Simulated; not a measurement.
# GeCl2 (built on the sites of a database entry of GeI2): from the cell to its phonons, part 3 of 3

Aim: the vibrations of GeCl2 (built on the sites of a database entry of GeI2), their spectra, and whether the structure is stable.

DFT PBEsol, scalar-relativistic, plane waves, PAW.

So far. Step 4 (Relaxing to small forces for the phonons): The largest force component left is 0.0067 meV/Å and the pressure is 0.000 GPa, within the tolerances set. The cell now holds 29.14 Å³/atom. Step 5 (Zone-centre response): Before it was imposed, the acoustic sum rule was missed by 2.8e-4 eV/Å² and the charge sum rule by 0.0012 e. Small misses are needed for a sound result but don't prove that mesh and cutoff are converged. The relaxed cell has a = 3.702, c = 7.364 Å (conventional setting).

The structure was built from a prototype and need not be the compound's stable phase.

### 6. The dispersion

The mesh has a single point along some directions, so zone-edge points there are not solved. Linear response on a 3×3×1 q mesh gives force constants as far as a supercell of that size would, and the tensors from the zone-centre run are typed in so that the long-range dipole term is interpolated apart.

input.yaml

```yaml
crystal:
  lattice:
    - [3.7024191924, 3.0466e-06, 0.0]
    - [-1.8512122346, 3.2063875528, 0.0]
    - [0.0, 0.0, 7.3641441205]
  atoms:
    - { symbol: Ge, position: [0.0, 0.0, 0.0] }
    - { symbol: Cl, position: [0.3333333333, 0.6666666667, 0.2215511857] }
    - { symbol: Cl, position: [0.3333333333, 0.6666666667, 0.7784488143] }
kpoints:
  mp_grid: { grid: [6, 6, 4] }
hamiltonian:
  xc: pbesol
scf:
  occupations: { method: fixed }
output:
  eigenvalues: true
phonons:
  method: dfpt
  qmesh: [3, 3, 1]
  temperatures: { t_max: 1000, t_step: 50 }
  qpath:
    path:
      - [[0.0, 0.0, 0.0], [0.5, 0.0, 0.0], [0.33333333, 0.33333333, 0.0], [0.0, 0.0, 0.0], [0.0, 0.0, 0.5], [0.5, 0.0, 0.5], [0.33333333, 0.33333333, 0.5], [0.0, 0.0, 0.5]]
      - [[0.5, 0.0, 0.5], [0.5, 0.0, 0.0]]
      - [[0.33333333, 0.33333333, 0.5], [0.33333333, 0.33333333, 0.0]]
    npoints: 10
  non_analytic_term:
    high_frequency_dielectric_tensor: [[4.6112, 0.0, 0.0], [0.0, 4.6112, 0.0], [0.0, 0.0, 2.7411]]
    born_effective_charges:
      - { species: Ge, tensor: [[3.5502, 0.0, 0.0], [0.0, 3.5502, 0.0], [0.0, 0.0, 1.334]] }
      - { species: Cl, tensor: [[-1.7751, 0.0, 0.0], [0.0, -1.7751, 0.0], [0.0, 0.0, -0.667]] }
      - { species: Cl, tensor: [[-1.7751, 0.0, 0.0], [0.0, -1.7751, 0.0], [0.0, 0.0, -0.667]] }
    source: "zone-centre run at this cell"
```

The run is started by

```console
dft run input.yaml --threads 4 --pin off --max-ram 7168MiB --backend cpu --events-out ev --progress --plain --runs-dir out
```

Numbers of over 12 decimals in the logs are rounded to 6 here.

Output:

```text
Warning: phonons: the dynamical matrix that this run interpolates holds no multipole term above the dipole-dipole one, and a site of this crystal is no centre of inversion, so its interpolated transverse optical and acoustic branches and sound speeds can stay off near Gamma, and the density of states and the thermodynamics with them. What a run solves at a wave vector of phonons.qpoints, Gamma apart, where the deck admits one, is free of this, and under fd what a larger phonons.supercell samples
[...]
Crystal: 3 atoms, lattice volume = 87.423 Å³
Basis set: ecut = 420 eV, 1741 PW (Γ), exchange–correlation on 50×50×100 points (8 copies of the dense FFT grid, shifted against one another)
Bands: 18, of which v1, the nominal top of the filled ones, is band 14 counted from 1 (13 counted from 0)
Symmetry: 12 space group operations
k-points: 21 of 144 (time reversal used)
[...]
SCF iter   1: F=—  HF=-6377.035844 eV  |F-HF|=—  |Δ(HF+E_count)|=         —  Δρ=4.29e-3  dr2=2.35e-2  ethr=1.77e-3  ⟨swp⟩=4.4  Hψ=1597  notcnv=0  defer=26
[...]
SCF iter  10: F=-6377.028267 eV  HF=-6377.028267 eV  |F-HF|=9.09e-13  |Δ(HF+E_count)|=  3.55e-11  Δρ=2.53e-8  dr2=8.94e-13  ethr=1.00e-12  ⟨swp⟩=8.5  Hψ=2001  notcnv=0
SCF 1 converged in 10 iterations: F = -6377.028267 eV  dr2 = 8.94e-13
[...]
NSCF: frozen V_eff on 21 k-points
[...]
DFPT response loops at q = (0, 0, 0) (fractional): preconditioner auto → none (the input reference at scf.mixing.eps_inf says where Resta's filter doesn't serve); β = 0.50; Broyden in place of MSR1
[...]
WARN: phonons: 4 modes above zero would be rigid motions if what is in doubt were free, and are counted in the zero-point energy, free energy, entropy and heat capacity. With what each adds to F at 1000 K, by the weight of its row in the mesh: 0.72 cm⁻¹ (-0.000 eV; rigid weight 1.000, of which rotation 0.000), 1.35 cm⁻¹ (-0.000 eV; rigid weight 1.000, of which rotation 0.000), 1.82 cm⁻¹ (-0.000 eV; rigid weight 1.000 [...]
SCF converged after 10 iterations
Free energy (F): -6377.028267 eV
[...]
Internal energy: -6377.028267 eV  (E = F + TS)
E sigma→0 (E₀):  -6377.028267 eV
Fermi energy:    1.835491 eV
[...]
--- Band table (eV; the first three rows and the last of 21) ---
  k-point 0: bands = [... 10 lower, 0.1356, 0.6820, 0.6820, 1.0346, 5.3262, 6.1293, 6.1293, 9.1670]
  k-point 1: bands = [... 10 lower, 0.1426, 0.6729, 0.6729, 1.2173, 5.2140, 6.1340, 6.1340, 9.5165]
  k-point 2: bands = [... 10 lower, 0.1498, 0.6636, 0.6636, 1.3605, 5.1091, 6.1387, 6.1387, 9.9383]
  k-point 20: bands = [... 10 lower, -1.5765, -0.7207, 0.4727, 1.6502, 4.6091, 6.9811, 6.9964, 11.2987]
--- Phonons (Γ-DFPT): 4 representative perturbations + reference (Σ response iterations 14) ---
  ASR residual: 2.062e-4 → 0.000e0 eV/Å²; symmetrization residual: 3.394e-6 eV/Å²
  ASR residual per site (eV/Å²): 4.39e-5 2.06e-4 2.06e-4
  Γ frequencies (cm⁻¹): 0.00 0.00 0.00 82.32 82.32 103.29 103.29 231.67 266.12
--- Phonons (arbitrary-q DFPT): 3 irreducible q on the 3×3×1 mesh ---
  q = [0.0000, 0.0000, 0.0000] (star 1, of the zone-centre solve; hermiticity 6.31e-7, symmetrization 1.82e-7): -0.00 -0.00 -0.00 82.32 82.32 103.29 103.29 231.67 266.12
  q = [0.0000, 0.3333, 0.0000] (star 6, 6 solved perturbations in 651 linear systems a pass and spin channel, the states on 144 of 144 k-point pairs; hermiticity 7.57e-7, symmetrization 7.74e-7): -43.62 12.61 65.70 77.10 109.61 119.27 196.94 198.54 230.77
[...]
sum rule: each row above includes the acoustic sum rule's correction from the zone centre's row sums; it moved no ω² by more than (1.26 cm⁻¹)²
  mesh force constants: q→R imaginary residual 0.00e0; ASR residual 2.062e-4 → 0.000e0 eV/Å²; symmetrization residual 1.554e-15 eV/Å²
  interpolated dispersion: 94 rows × 9 modes
  density of states and harmonic sums: on the 21×21×9 q-mesh, interpolated from the force constants of a 3×3×1 supercell (with the dipole–dipole term of supplied tensors)
  largest difference from the sums on the solved wave vectors: F 1.08e-1 eV, S 1.23e-4 and C_V 2.37e-5 eV/K
  zero-point energy: 0.063181 eV/cell   skipped modes (ω ≤ 0): 386, of them read as no rigid motion or as one in doubt: 383 (1.619e0 modes/cell left out, lowest -116.64 cm⁻¹)   rigid motions above zero, counted: 4   left out of the sums: 1.80e-1 of the cell's modes: C_V's classical limit lies that fraction below 3 k_B per atom; for a crystal, a wire or a layer, F and S can be off by more, and a phonons.interpolated_qmesh denser along its periods is the remedy for the sampling
```

Wall time 53 s (4 threads of Arm Neoverse V1, shared host); peak memory 0.82 GiB.

Numbers from this step:

```
sum-rule residual before enforcement                          : 2.06e-4 eV/Å²
lowest optical zone-centre mode                               : 82.32 cm⁻¹
lowest mode on the q mesh (acoustic modes at Γ apart)         : -116.6 cm⁻¹
highest frequency at a solved wavevector (no LO-TO term at Γ) : 266.1 cm⁻¹
```

Frequencies (cm⁻¹) solved at each irreducible wavevector; negative means imaginary. Frequencies by wavevector, by row:

| q in reciprocal lattice units | star | mode 1 | mode 2 | mode 3 | mode 4 | mode 5 | mode 6 | mode 7 | mode 8 | mode 9 |
| --- | --- | --- | --- | --- | --- | --- | --- | --- | --- | --- |
| 0 0 0 | 1 | 0 | 0 | 0 | 82.3 | 82.3 | 103.3 | 103.3 | 231.7 | 266.1 |
| 0 0.3333 0 | 6 | -43.6 | 12.6 | 65.7 | 77.1 | 109.6 | 119.3 | 196.9 | 198.5 | 230.8 |
| 0.3333 0.3333 0 | 2 | -116.6 | -40.4 | 58.6 | 114.8 | 127.3 | 150.7 | 172.7 | 179.6 | 220.9 |

Symmetry leaves 3 wavevectors to solve. The lowest mode among them, the acoustic zeros apart, lies at q = (0.333, 0.333, 0) and is imaginary, 116.6i cm⁻¹, so the energy falls along it.

### 7. Another isotope, element Cl, natural mass 35.45 amu

An isotope changes the mass and not the force constants, so no new electronic calculation is needed; the shifts show which modes move this element.

The same force constants with the mass of Cl changed from 35.450 to 36.966 u (phonopy, no LO-TO term). Both lists are sorted by frequency; levels can cross, so a row need not hold one and the same mode. Modes under 3 cm⁻¹ are left out. Isotope shifts, by row:

| q | rank | natural mass (cm⁻¹) | changed mass (cm⁻¹) |
| --- | --- | --- | --- |
| 0 0 0 | 4 | 82.32 | 81.46 |
| 0 0 0 | 5 | 82.32 | 81.46 |
| 0 0 0 | 6 | 103.3 | 101.2 |
| 0 0 0 | 7 | 103.3 | 101.2 |
| 0 0 0 | 8 | 231.7 | 226.9 |
| 0 0 0 | 9 | 266.1 | 263.4 |
| 0 0.3333 0 | 1 | -43.61 | -42.81 |
| 0 0.3333 0 | 2 | 12.61 | 12.56 |
| 0 0.3333 0 | 3 | 65.7 | 64.38 |
| 0 0.3333 0 | 4 | 77.1 | 76.93 |
| 0 0.3333 0 | 5 | 109.6 | 108.4 |
| 0 0.3333 0 | 6 | 119.3 | 116.8 |
| 0 0.3333 0 | 7 | 196.9 | 193.6 |
| 0 0.3333 0 | 8 | 198.5 | 195.2 |
| 0 0.3333 0 | 9 | 230.8 | 227.6 |
| 0.3333 0.3333 0 | 1 | -116.6 | -115.4 |
| 0.3333 0.3333 0 | 2 | -40.35 | -39.58 |
| 0.3333 0.3333 0 | 3 | 58.62 | 58.02 |
| 0.3333 0.3333 0 | 4 | 114.8 | 114.6 |
| 0.3333 0.3333 0 | 5 | 127.3 | 126.4 |
| 0.3333 0.3333 0 | 6 | 150.7 | 147.6 |
| 0.3333 0.3333 0 | 7 | 172.7 | 169.1 |
| 0.3333 0.3333 0 | 8 | 179.6 | 175.9 |
| 0.3333 0.3333 0 | 9 | 220.9 | 217.9 |

A mode of this element alone would shift by -2.07 %. The highest zone-centre frequency without the field goes from 266.1 to 263.4 cm⁻¹ (-1.0 %). The product of the frequency ratios over all optical modes at Γ is 0.910; the product rule, (m/m′)^(3k/2) (M′/M)^(3/2) with k = 2 such atoms and M the mass of the cell, gives 0.910.

### 8. Another isotope, element Ge, natural mass 72.63 amu

The same for Ge, from 72.63 to 75.92 u.

The same force constants with the mass of Ge changed from 72.630 to 75.921 u (phonopy, no LO-TO term). Both lists are sorted by frequency; levels can cross, so a row need not hold one and the same mode. Modes under 3 cm⁻¹ are left out. Isotope shifts, by row:

| q | rank | natural mass (cm⁻¹) | changed mass (cm⁻¹) |
| --- | --- | --- | --- |
| 0 0 0 | 4 | 82.32 | 81.44 |
| 0 0 0 | 5 | 82.32 | 81.44 |
| 0 0 0 | 6 | 103.3 | 103.3 |
| 0 0 0 | 7 | 103.3 | 103.3 |
| 0 0 0 | 8 | 231.7 | 231.7 |
| 0 0 0 | 9 | 266.1 | 263.3 |
| 0 0.3333 0 | 1 | -43.61 | -43.51 |
| 0 0.3333 0 | 2 | 12.61 | 12.39 |
| 0 0.3333 0 | 3 | 65.7 | 65.65 |
| 0 0.3333 0 | 4 | 77.1 | 75.59 |
| 0 0.3333 0 | 5 | 109.6 | 108.4 |
| 0 0.3333 0 | 6 | 119.3 | 119.3 |
| 0 0.3333 0 | 7 | 196.9 | 196.2 |
| 0 0.3333 0 | 8 | 198.5 | 197.7 |
| 0 0.3333 0 | 9 | 230.8 | 229.2 |
| 0.3333 0.3333 0 | 1 | -116.6 | -115.4 |
| 0.3333 0.3333 0 | 2 | -40.35 | -40.28 |
| 0.3333 0.3333 0 | 3 | 58.62 | 57.95 |
| 0.3333 0.3333 0 | 4 | 114.8 | 112.5 |
| 0.3333 0.3333 0 | 5 | 127.3 | 125.4 |
| 0.3333 0.3333 0 | 6 | 150.7 | 150.7 |
| 0.3333 0.3333 0 | 7 | 172.7 | 172.7 |
| 0.3333 0.3333 0 | 8 | 179.6 | 179.6 |
| 0.3333 0.3333 0 | 9 | 220.9 | 219.3 |

A mode of this element alone would shift by -2.19 %. The highest zone-centre frequency without the field goes from 266.1 to 263.3 cm⁻¹ (-1.1 %). The product of the frequency ratios over all optical modes at Γ is 0.968; the product rule, (m/m′)^(3k/2) (M′/M)^(3/2) with k = 1 such atoms and M the mass of the cell, gives 0.968.

### 9. Summary of results

| Property | Result |
| --- | --- |
| space group after relaxation (within 0.01 Å) | P-6m2 |
| volume per atom | 29.1 Å³ |
| gap on the k-mesh | 2.64 eV |
| highest optical mode at the zone centre (no LO-TO term) | 266 cm⁻¹ |
| top of the zone-centre spectrum with the field | 285 cm⁻¹ |
| lowest optical zone-centre mode | 82.3 cm⁻¹ |
| mean high-frequency dielectric constant | 3.99 |
| mean static dielectric constant | 23.6 |
| largest Born charge (third of the trace) | 2.81 e |
| lowest mode on the q mesh (acoustic modes at Γ apart) | -117 cm⁻¹ |
| imaginary modes on the 3×3×1 q mesh | yes |

**Reading.** Modes are clearly imaginary (beyond 10i cm⁻¹) at 2 of the 3 irreducible wavevectors, most at q = (0.333, 0.333, 0) (116.6i cm⁻¹), so this structure is not a minimum of the energy. Without the field, the optical modes at Γ span 82 to 266 cm⁻¹. With the macroscopic field of the longitudinal modes the top of the zone-centre spectrum lies at 285 cm⁻¹, against 266 cm⁻¹ without it. Lattice motion raises the mean dielectric constant from 3.988 to 23.57. The strongest infrared line is at 82 cm⁻¹. Averaged over orientations, the strongest Raman line at 532 nm and 300 K is at 82 cm⁻¹, among the modes without the field; their longitudinal partners can be Raman active too. The q mesh is too sparse to interpolate, so only the solved wavevectors are given. The program warns that the interpolation holds no quadrupole term, so branches close to Γ can be off in this crystal. The starting cell was built on a prototype and not taken from a measurement, so the phase need not exist. These are harmonic frequencies at zero temperature: anharmonic shifts, linewidths and thermal expansion are left out.

[Logs are printed without paths, hosts, clocks, repeated set-up lines and the standing remarks that a program may print on its own settings, such as how far it seeks lower states.]

[Hosts, paths, dates, database ids (printed as entryN), source tags and the programs' standing remarks are cut or masked in the printed files.]
